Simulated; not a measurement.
## BeSi2 (built on the sites of a database entry of CaSi2): from the cell to its phonons

The structure is tetragonal, space group I4_1/amd (No. 141). Conventional cell: a = 2.614 Å, b = 2.614 Å, c = 21.603 Å, α = 90.00°, β = 90.00°, γ = 90.00°. Nearest to Be lie 8 Si at 2.45 Å. Nearest to Si lie 4 Be at 2.45 Å and 6 Si at 2.55 to 2.61 Å. Farther neighbours are not listed.

```xyz
6
Lattice="-1.3072 1.3072 10.8013 1.3072 -1.3072 10.8013 1.3072 1.3072 -10.8013" Properties=species:S:1:pos:R:3 pbc="T T T"
Be    0.0000    1.3072    5.4007
Be    0.0000    0.0000    0.0000
Si    1.3072    0.0000    7.0048
Si    0.0000    0.0000   12.4055
Si    1.3072    0.0000    3.7965
Si    0.0000    0.0000    9.1971
```

```
method                                                  : DFT PBEsol, scalar-relativistic, plane waves, PAW
program                                                 : unnamed code
settings of one run                                     : cutoff 420 eV, 16×16×16 k-mesh, Methfessel-Paxton occupations, smearing width 0.15 eV
cost                                                    : 1 run, 4.8 min in all on 8 threads of Arm Neoverse V1, shared host (the runs of this entry)
notes                                                   : The structure was built from a prototype and need not be the compound’s stable phase. With no gap, or one that is small against the smearing, the frequencies hang on the k mesh and the smearing, most of all near Kohn anomalies. The starting cell was built on a prototype and not taken from a measurement, so the phase need not exist. These are harmonic frequencies at zero temperature: anharmonic shifts, linewidths and thermal expansion are left out.
space group (within 0.01 Å)                             : I4_1/amd
volume per atom                                         : 12.3 Å³
electronic character                                    : no gap on this mesh
highest optical mode at the zone centre (no LO-TO term) : 398 cm⁻¹
lowest optical zone-centre mode                         : 68.2 cm⁻¹
imaginary modes at Γ (the only wavevector solved)       : none
```

The structure is stable against zone-centre distortions, since no mode there is imaginary; other wavevectors were not solved, so zone-boundary instabilities are untested. The optical modes at Γ span 68 to 398 cm⁻¹.

[Logs are printed without paths, hosts, clocks, repeated set-up lines and the standing remarks that a program may print on its own settings, such as how far it seeks lower states.]

[Hosts, paths, dates, database ids (printed as entryN), source tags and the programs' standing remarks are cut or masked in the printed files.]
